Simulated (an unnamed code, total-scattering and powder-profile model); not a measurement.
## Local structure from G(r)

The sample is crystalline Cd3Mo. G(r) = 4πr[ρ(r) − ρ₀] is calculated in real space: each pair gives a Gaussian of variance (Ui + Uj)(1 − δ₂/r² + Qbroad²r²) and weight bi bj/⟨b⟩², damped by exp(−(Qdamp r)²/2) and cut at Qmax. Settings: X-ray weights (bi = Z), Uiso Cd 0.0069, Mo 0.0087 Å², Qmax 22 Å⁻¹, Qdamp 0.03 Å⁻¹, Qbroad 0.01 Å⁻¹, δ₂ 0 Å², r up to 10.0 Å.

| r (Å) | G (Å⁻²) |
| --- | --- |
| 1.00 | -0.64 |
| 1.20 | -0.75 |
| 1.40 | -0.91 |
| 1.60 | -1.04 |
| 1.80 | -1.13 |
| 2.00 | -1.29 |
| 2.20 | -1.44 |
| 2.40 | -1.52 |
| 2.60 | -1.57 |
| 2.80 | 0.94 |
| 3.00 | 9.71 |
| 3.20 | 3.04 |
| 3.40 | -1.98 |
| 3.60 | -2.34 |
| 3.80 | -2.40 |
| 4.00 | -1.47 |
| 4.20 | 0.51 |
| 4.40 | -1.07 |
| 4.60 | -2.03 |
| 4.80 | -2.90 |
| 5.00 | 0.18 |
| 5.20 | 8.53 |
| 5.40 | 3.15 |
| 5.60 | -2.76 |
| 5.80 | -2.05 |
| 6.00 | 0.43 |
| 6.20 | -0.32 |
| 6.40 | -2.45 |
| 6.60 | 3.22 |
| 6.80 | -0.69 |
| 7.00 | -0.77 |
| 7.20 | -2.37 |
| 7.40 | -1.18 |
| 7.60 | -3.02 |
| 7.80 | 3.10 |
| 8.00 | 6.81 |
| 8.20 | 3.02 |
| 8.40 | -2.62 |
| 8.60 | -4.69 |
| 8.80 | 0.21 |
| 9.00 | 0.82 |
| 9.20 | -0.59 |
| 9.40 | 1.95 |
| 9.60 | -2.80 |
| 9.80 | -2.16 |
| 10.00 | 1.49 |

Q: Which pairs make the first peaks, at what distances and how many?

| maximum (Å) | G (Å⁻²) | heaviest pairs near it |
| --- | --- | --- |
| 3.03 | 10.0 | Cd–Cd 2.955 to 3.062 Å, 8 per Cd on average; Cd–Mo 2.955 to 3.062 Å, 4 per Cd on average |
| 4.19 | 0.5 | Cd–Cd 4.179 Å, 4 per Cd on average; Mo–Mo 4.179 Å, 4 per Mo on average |

Weights bi bj/⟨b⟩² an atom pair: Cd–Cd 1.07, Cd–Mo 0.93, Mo–Mo 0.82.

Some elements scatter nearly alike (Cd and Mo), so their split among the neighbours comes from the model, not from G(r).

Below the shortest distance G follows −4πρ₀r with ρ₀ = 0.0512 Å⁻³, a slope of -0.643 Å⁻³. The cut at Qmax adds ripples of period 2π/Qmax = 0.29 Å.

The structure:

Space group I4/mmm (no. 139), a = 4.1788 Å, c = 8.9540 Å.

```
site  atom    x    y    z
  2b    Cd  1/2  1/2    0
  4d    Cd  1/2    0  1/4
  2a    Mo    0    0    0
```

A made-up structure: cell and coordinates come from a PBE relaxation of a made-up starting structure.

Run time: 19 s on 4 threads of Arm Neoverse V1, shared host (unnamed code, cell relaxation, PBE, Cd3Mo, 4 atoms, k-mesh 9×9×9, cutoff 420 eV).

[Logs are printed without paths, hosts, clocks, repeated set-up lines and the standing remarks that a program may print on its own settings, such as how far it seeks lower states.]

[A formula made up here can match a known compound.]
